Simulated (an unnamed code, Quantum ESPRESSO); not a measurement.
# Charging Y(0001), 4 layers, one monolayer of Li on fcc sites, part 2 of 6

How does the Fermi level of Y(0001), 4 layers, one monolayer of Li on fcc sites move as charge is added against a counter-electrode?

Quantum ESPRESSO 7.5; plane-wave DFT, PBE, GBRV ultrasoft pseudopotentials; geometry by the unnamed code with PAW datasets.

So far. Step 2 (Relaxation with the unnamed code): The relaxation lowers the energy by 10 meV an atom. Held were the atoms numbered 1 and 2; the forces quoted are those on the free ones.

### Step 3. Ground state: charge -0.0346 e

ESM with bc3 puts vacuum below and a metal electrode at the cell's upper end, z = c/2, which holds the counter charge and sets the zero of potential. tot_charge counts missing electrons, so a negative value adds electrons. The energies and forces that the log prints for charged cells are not used here.

Level of this step: plane-wave DFT, PBE, GBRV ultrasoft pseudopotentials (Quantum ESPRESSO 7.5).

The input, q0.in:

```
&control
  prefix = 'q0'
  outdir = './out'
  pseudo_dir = './pseudo'
  calculation = 'scf'
  tprnfor = .true.
/
&system
  ibrav = 0
  nat = 5
  ntyp = 2
  ecutwfc = 40
  ecutrho = 200
  occupations = 'smearing'
  smearing = 'mv'
  degauss = 0.02
  assume_isolated = 'esm'
  esm_bc = 'bc3'
  tot_charge = -0.0346
/
&electrons
  conv_thr = 1e-08
  mixing_beta = 0.4
  electron_maxstep = 120
  mixing_mode = 'local-TF'
/
ATOMIC_SPECIES
  Y   88.9058  y_pbe_v1.4.uspp.F.UPF
  Li  6.9400  li_pbe_v1.4.uspp.F.UPF
CELL_PARAMETERS angstrom
  3.64999999999238 0.00000000000000 0.00000000000000
  1.82499999999619 3.16099272380660 0.00000000000000
  0.00000000000000 0.00000000000000 26.60122500000000
ATOMIC_POSITIONS crystal
  Y   0.666666666667 0.666666666667 -0.142680148695
  Y   -0.000000000000 -0.000000000000 -0.034900337795
  Y   0.666666666667 0.666666666667 0.073535416881
  Y   -0.000000000000 -0.000000000000 0.179478265555
  Li  0.333333333333 0.333333333333 0.278703959628
K_POINTS automatic
  6 6 1 0 0 0
```

Run with:

```bash
> OMP_NUM_THREADS=1 mpirun -n 4 pw.x -nk 2 -in q0.in > q0.out
```

Output:

```text
Program PWSCF v.7.5 starts
[citation notice left out]

     Parallel version (MPI & OpenMP), running on       4 processor cores
     Number of MPI processes:                 4
     Threads/MPI process:                     1

     MPI processes distributed on     1 nodes
[...]
Current dimensions of program PWSCF are:
     Max number of different atomic species (ntypx) = 10
     Max number of k-points (npk) =  40000
     Max angular momentum in pseudopotentials (lmaxx) =  4
     Message from routine setup:
     using ibrav=0 with symmetry is DISCOURAGED, use correct ibrav instead

     K-points division:     npool     =       2
     R & G space division:  proc/nbgrp/npool/nimage =       2
     Subspace diagonalization in iterative solution of the eigenvalue problem:
     a serial algorithm will be used

     Parallelization info
     --------------------
     sticks:   dense  smooth     PW     G-vecs:    dense   smooth      PW
     Min         324     258     81                49452    35325    5942
     Max         325     259     82                49487    35330    5947
     Sum         649     517    163                98939    70655   11889

     Using Slab Decomposition

     bravais-lattice index     =            0
     lattice parameter (alat)  =       6.8975  a.u.
     unit-cell volume          =    2071.1645 (a.u.)^3
     number of atoms/cell      =            5
     number of atomic types    =            2
     number of electrons       =        47.03
     number of Kohn-Sham states=           28
     kinetic-energy cutoff     =      40.0000  Ry
     charge density cutoff     =     200.0000  Ry
     scf convergence threshold =      1.0E-08
     mixing beta               =       0.4000
     number of iterations used =            8  local-TF  mixing
     Exchange-correlation=  SLA  PW   PBX  PBC
                           (   1   4   3   4   0   0   0)

     Effective Screening Medium Method
     =================================
     Boundary Conditions: Vacuum-Slab-Metal
     total charge in unit cell        =  -0.0346
     grid points for fit at edges     =        4

[...]
PseudoPot. # 1 for Y  read from file:
     ./pseudo/y_pbe_v1.4.uspp.F.UPF
     Pseudo is Ultrasoft + core correction, Zval = 11.0
     Generated by new atomic code, or converted to UPF format
     Using radial grid of  885 points,  6 beta functions with:
                l(1) =   0
                l(2) =   0
                l(3) =   1
                l(4) =   1
                l(5) =   2
                l(6) =   2
     Q(r) pseudized with  8 coefficients,  rinner =    1.200   1.200   1.200
                                                       1.200   1.200

     PseudoPot. # 2 for Li read from file:
     ./pseudo/li_pbe_v1.4.uspp.F.UPF
     Pseudo is Ultrasoft, Zval =  3.0
[...]
2        Y      tau(   2) = (  -0.0000000  -0.0000000  -0.2543539  )
         3        Y      tau(   3) = (   1.0000000   0.5773503   0.5359266  )
         4        Y      tau(   4) = (   0.0000000   0.0000000   1.3080388  )
         5        Li     tau(   5) = (   0.5000000   0.2886751   2.0311964  )

     number of k points=     7  Marzari-Vanderbilt smearing, width (Ry)=  0.0200
                       cart. coord. in units 2pi/alat
        k(    1) = (   0.0000000   0.0000000   0.0000000), wk =   0.0555556
        k(    2) = (   0.0000000   0.1924501   0.0000000), wk =   0.3333333
[...]
k(    7) = (   0.3333333  -0.5773503   0.0000000), wk =   0.1111111

     Dense  grid:    98939 G-vectors     FFT dimensions: (  32,  32, 240)

     Smooth grid:    70655 G-vectors     FFT dimensions: (  27,  27, 216)

     Initial potential from superposition of free atoms

     starting charge      46.5314, renormalised to      47.0346

     negative rho (up, down):  3.006E-04 0.000E+00
     Starting wfcs are   57 randomized atomic wfcs

     Self-consistent Calculation

     iteration #  1     ecut=    40.00 Ry     beta= 0.40
     Davidson diagonalization with overlap
     c_bands:  5 eigenvalues not converged
     c_bands:  4 eigenvalues not converged
     ethr =  1.00E-02,  avg # of iterations = 26.4

     negative rho (up, down):  1.851E-01 0.000E+00

     total energy              =    -342.38048004 Ry
     estimated scf accuracy    <     926.60158891 Ry

     iteration #  2     ecut=    40.00 Ry     beta= 0.40
[...]
c_bands:  3 eigenvalues not converged
     c_bands:  2 eigenvalues not converged
     c_bands:  2 eigenvalues not converged
     c_bands:  4 eigenvalues not converged
[...]
negative rho (up, down):  2.145E-01 0.000E+00

[...]
total energy              =    -360.47468515 Ry
     estimated scf accuracy    <     112.06607180 Ry

[...]
iteration #119     ecut=    40.00 Ry     beta= 0.40
[...]
c_bands:  1 eigenvalues not converged
[...]
negative rho (up, down):  4.581E-01 0.000E+00

[...]
total energy              =    -389.77232012 Ry
     estimated scf accuracy    <      13.47150762 Ry

     iteration #120     ecut=    40.00 Ry     beta= 0.40
[...]
c_bands:  1 eigenvalues not converged
[...]
negative rho (up, down):  4.763E-01 0.000E+00

[...]
total energy              =    -394.71848699 Ry
     estimated scf accuracy    <      50.33293793 Ry

     End of self-consistent calculation

     convergence NOT achieved after 120 iterations: stopping

[...]
=------------------------------------------------------------------------------=
   JOB DONE.
=------------------------------------------------------------------------------=
[...]
```

The run ended without convergence. The estimated SCF accuracy went from 927 Ry in the first cycle kept to 5.96 Ry at best and 50.3 Ry in the last.

More iterations help only where the error still falls; otherwise the mixing, the start or the set-up has to change.

### Step 4. Ground state: charge -0.0173 e

The charge is stepped; where the run before has converged, its density is the start.

q1.in is the input of step 3 with these lines changed:

```diff
@@ -1,3 +1,3 @@
 &control
-  prefix = 'q0'
+  prefix = 'q1'
   outdir = './out'
@@ -18,3 +18,3 @@
   esm_bc = 'bc3'
-  tot_charge = -0.0346
+  tot_charge = -0.0173
 /
```

Run with:

```bash
> OMP_NUM_THREADS=1 mpirun -n 4 pw.x -nk 2 -in q1.in > q1.out
```

Output:

```text
[banner, memory and clock lines left out]
Program PWSCF v.7.5 starts

          URL

     Message from routine setup:
     using ibrav=0 with symmetry is DISCOURAGED, use correct ibrav instead

     bravais-lattice index     =            0
     lattice parameter (alat)  =       6.8975  a.u.
     unit-cell volume          =    2071.1645 (a.u.)^3
     number of atoms/cell      =            5
     number of atomic types    =            2
     number of electrons       =        47.02
     number of Kohn-Sham states=           28
     kinetic-energy cutoff     =      40.0000  Ry
     charge density cutoff     =     200.0000  Ry
     scf convergence threshold =      1.0E-08
     mixing beta               =       0.4000
     number of iterations used =            8  local-TF  mixing
     Exchange-correlation=  SLA  PW   PBX  PBC
                           (   1   4   3   4   0   0   0)

     Effective Screening Medium Method
     Boundary Conditions: Vacuum-Slab-Metal
     total charge in unit cell        =  -0.0173
     grid points for fit at edges     =        4

     celldm(1)=   6.897500  celldm(2)=   0.000000  celldm(3)=   0.000000
     celldm(4)=   0.000000  celldm(5)=   0.000000  celldm(6)=   0.000000

     crystal axes: (cart. coord. in units of alat)
               a(1) = (   1.000000   0.000000   0.000000 )
               a(2) = (   0.500000   0.866025   0.000000 )
               a(3) = (   0.000000   0.000000   7.288007 )

     reciprocal axes: (cart. coord. in units 2 pi/alat)
               b(1) = (  1.000000 -0.577350  0.000000 )
               b(2) = (  0.000000  1.154701  0.000000 )
               b(3) = (  0.000000  0.000000  0.137212 )

     PseudoPot. # 1 for Y  read from file:
     ./pseudo/y_pbe_v1.4.uspp.F.UPF
     Pseudo is Ultrasoft + core correction, Zval = 11.0
     Generated by new atomic code, or converted to UPF format
     Using radial grid of  885 points,  6 beta functions with:
                l(1) =   0
                l(2) =   0
                l(3) =   1
                l(4) =   1
                l(5) =   2
                l(6) =   2
     Q(r) pseudized with  8 coefficients,  rinner =    1.200   1.200   1.200
                                                       1.200   1.200

     PseudoPot. # 2 for Li read from file:
     ./pseudo/li_pbe_v1.4.uspp.F.UPF
     Pseudo is Ultrasoft, Zval =  3.0
     Generated by new atomic code, or converted to UPF format
     Using radial grid of  751 points,  5 beta functions with:
                l(1) =   0
                l(2) =   0
                l(3) =   0
                l(4) =   1
                l(5) =   1
     Q(r) pseudized with 10 coefficients,  rinner =    1.150   1.150   1.150

     atomic species   valence    mass     pseudopotential
     Y                11.00    88.90580     Y ( 1.00)
     Li                3.00     6.94000     Li( 1.00)

[...]
iteration #112     ecut=    40.00 Ry     beta= 0.40
     Davidson diagonalization with overlap
     ethr =  4.15E-04,  avg # of iterations =  1.0

     negative rho (up, down):  6.302E-02 0.000E+00

     total energy              =    -385.78566287 Ry
     estimated scf accuracy    <       0.40836729 Ry

     iteration #113     ecut=    40.00 Ry     beta= 0.40
     Davidson diagonalization with overlap
     ethr =  4.15E-04,  avg # of iterations =  1.0

     negative rho (up, down):  4.949E-02 0.000E+00

     total energy              =    -385.80030749 Ry
     estimated scf accuracy    <       1.06983365 Ry

     iteration #114     ecut=    40.00 Ry     beta= 0.40
     Davidson diagonalization with overlap
     ethr =  4.15E-04,  avg # of iterations =  1.0

     negative rho (up, down):  4.752E-02 0.000E+00

     total energy              =    -385.75723169 Ry
     estimated scf accuracy    <       1.55150640 Ry

     iteration #115     ecut=    40.00 Ry     beta= 0.40
     Davidson diagonalization with overlap
     ethr =  4.15E-04,  avg # of iterations =  1.0

     negative rho (up, down):  5.184E-02 0.000E+00

     total energy              =    -385.71078716 Ry
     estimated scf accuracy    <       0.99634247 Ry

     iteration #116     ecut=    40.00 Ry     beta= 0.40
     Davidson diagonalization with overlap
     ethr =  4.15E-04,  avg # of iterations =  1.0

     negative rho (up, down):  4.138E-02 0.000E+00

     total energy              =    -385.75263875 Ry
     estimated scf accuracy    <       0.84304850 Ry

     iteration #117     ecut=    40.00 Ry     beta= 0.40
     Davidson diagonalization with overlap
     ethr =  4.15E-04,  avg # of iterations =  1.0

     negative rho (up, down):  4.176E-02 0.000E+00

     total energy              =    -385.74760374 Ry
     estimated scf accuracy    <       0.86008501 Ry

     iteration #118     ecut=    40.00 Ry     beta= 0.40
     Davidson diagonalization with overlap
     ethr =  4.15E-04,  avg # of iterations =  1.0

     negative rho (up, down):  3.926E-02 0.000E+00

     total energy              =    -385.74946710 Ry
     estimated scf accuracy    <       0.94084353 Ry

     iteration #119     ecut=    40.00 Ry     beta= 0.40
     Davidson diagonalization with overlap
     ethr =  4.15E-04,  avg # of iterations =  1.0

     negative rho (up, down):  4.024E-02 0.000E+00

     total energy              =    -385.77860285 Ry
     estimated scf accuracy    <       0.73435686 Ry

     iteration #120     ecut=    40.00 Ry     beta= 0.40
     Davidson diagonalization with overlap
     ethr =  4.15E-04,  avg # of iterations =  1.0

     negative rho (up, down):  3.944E-02 0.000E+00

     total energy              =    -385.76972096 Ry
     estimated scf accuracy    <       0.28722573 Ry

     End of self-consistent calculation

     convergence NOT achieved after 120 iterations: stopping

     XML data file, charge density

Note: The following floating-point exceptions are signalling: IEEE_INVALID_FLAG IEEE_DIVIDE_BY_ZERO IEEE_UNDERFLOW_FLAG
Note: The following floating-point exceptions are signalling: IEEE_INVALID_FLAG IEEE_DIVIDE_BY_ZERO IEEE_UNDERFLOW_FLAG
Note: The following floating-point exceptions are signalling: IEEE_INVALID_FLAG IEEE_DIVIDE_BY_ZERO IEEE_UNDERFLOW_FLAG
Note: The following floating-point exceptions are signalling: IEEE_INVALID_FLAG IEEE_DIVIDE_BY_ZERO IEEE_UNDERFLOW_FLAG
```

The run ended without convergence. The estimated SCF accuracy went from 607 Ry in the first cycle kept to 0.195 Ry at best and 0.287 Ry in the last.

More iterations help only where the error still falls; otherwise the mixing, the start or the set-up has to change.

### Step 5. SCF with pw.x

q2.in is the input of step 4 with these lines changed:

```diff
@@ -1,3 +1,3 @@
 &control
-  prefix = 'q1'
+  prefix = 'q2'
   outdir = './out'
@@ -18,3 +18,3 @@
   esm_bc = 'bc3'
-  tot_charge = -0.0173
+  tot_charge = 0.0
 /
```

Run with:

```bash
> OMP_NUM_THREADS=1 mpirun -n 4 pw.x -nk 2 -in q2.in > q2.out
```

Output:

```text
[banner, memory and clock lines left out]
Program PWSCF v.7.5 starts
[...]
Message from routine setup:
[...]
number of electrons       =        47.00
     number of Kohn-Sham states=           29
     kinetic-energy cutoff     =      40.0000  Ry
     charge density cutoff     =     200.0000  Ry
[...]
number of k points=     7  Marzari-Vanderbilt smearing, width (Ry)=  0.0200
[...]
Dense  grid:    98939 G-vectors     FFT dimensions: (  32,  32, 240)
[...]
negative rho (up, down):  3.004E-04 0.000E+00
     Starting wfcs are   57 randomized atomic wfcs
[...]
negative rho (up, down):  9.340E-02 0.000E+00
[...]
estimated scf accuracy    <     522.50788529 Ry
[...]
negative rho (up, down):  2.634E-01 0.000E+00
[...]
estimated scf accuracy    <     152.82187418 Ry
[...]
negative rho (up, down):  2.306E-01 0.000E+00
[...]
estimated scf accuracy    <      62.31717881 Ry
[...]
negative rho (up, down):  9.808E-02 0.000E+00
[...]
estimated scf accuracy    <      22.16361367 Ry
[...]
negative rho (up, down):  7.037E-02 0.000E+00
[...]
estimated scf accuracy    <      15.00728058 Ry
[...]
negative rho (up, down):  5.979E-02 0.000E+00
[...]
estimated scf accuracy    <      15.75085516 Ry
[...]
negative rho (up, down):  2.847E-02 0.000E+00
[...]
estimated scf accuracy    <      83.29585691 Ry
[...]
negative rho (up, down):  3.022E-02 0.000E+00
[...]
estimated scf accuracy    <      76.00649404 Ry
[...]
negative rho (up, down):  3.552E-02 0.000E+00
[...]
estimated scf accuracy    <      76.88263004 Ry
[...]
negative rho (up, down):  2.062E-02 0.000E+00
[...]
estimated scf accuracy    <      80.73668436 Ry
[...]
negative rho (up, down):  1.796E-02 0.000E+00
[...]
estimated scf accuracy    <      74.22930513 Ry
[...]
negative rho (up, down):  3.803E-02 0.000E+00
[...]
estimated scf accuracy    <      81.97384974 Ry
[...]
negative rho (up, down):  1.246E-04 0.000E+00
[...]
estimated scf accuracy    <       0.00000105 Ry
[...]
negative rho (up, down):  1.488E-04 0.000E+00
[...]
estimated scf accuracy    <       0.00000102 Ry
[...]
negative rho (up, down):  1.483E-04 0.000E+00
[...]
estimated scf accuracy    <       0.00000127 Ry
[...]
negative rho (up, down):  1.485E-04 0.000E+00
[...]
estimated scf accuracy    <       0.00000069 Ry
[...]
negative rho (up, down):  1.599E-04 0.000E+00
[...]
estimated scf accuracy    <       0.00000010 Ry
[...]
negative rho (up, down):  1.588E-04 0.000E+00
[...]
estimated scf accuracy    <       0.00000014 Ry
[...]
negative rho (up, down):  1.582E-04 0.000E+00
[...]
estimated scf accuracy    <       0.00000009 Ry
[...]
negative rho (up, down):  1.568E-04 0.000E+00
[...]
estimated scf accuracy    <       0.00000011 Ry
[...]
negative rho (up, down):  1.582E-04 0.000E+00
[...]
estimated scf accuracy    <       0.00000003 Ry
[...]
negative rho (up, down):  1.595E-04 0.000E+00
[...]
the Fermi energy is    -2.6466 ev
!    total energy              =    -385.65348844 Ry
     estimated scf accuracy    <          2.4E-09 Ry
     smearing contrib. (-TS)   =      -0.00274080 Ry
     internal energy E=F+TS    =    -385.65074764 Ry
[...]
one-electron contribution =  -26347.12995636 Ry
     hartree contribution      =   13162.74555551 Ry
     xc contribution           =    -112.55625319 Ry
     ewald contribution        =   12911.28990639 Ry
     convergence has been achieved in  87 iterations
     negative rho (up, down):  1.595E-04 0.000E+00
[...]
Total force =     0.008452     Total SCF correction =     0.000061
[...]
```

This step gave:

```
Fermi energy                                                   : -2.647 eV
vacuum line at the lower end of the cell, over the Fermi level : 3.304 eV
slope of the potential above                                   : 6.20e-4 eV/Å
vacuum line at the upper end of the cell, over the Fermi level : 2.647 eV
```

The run needed 87 iterations to bring the estimated error under 1e-08 Ry.

[end of part 2 of 6]

[Logs are printed without paths, hosts, clocks, repeated set-up lines and the standing remarks that a program may print on its own settings, such as how far it seeks lower states.]

[Hosts, paths, dates, database ids (printed as entryN), source tags and the programs' standing remarks are cut or masked in the printed files.]

[Maps of the electrostatic potential energy from the unnamed code leave out the sawtooth potential of an applied field or a dipole correction, so their vacuum need not be flat; planar profiles and work functions include it.]
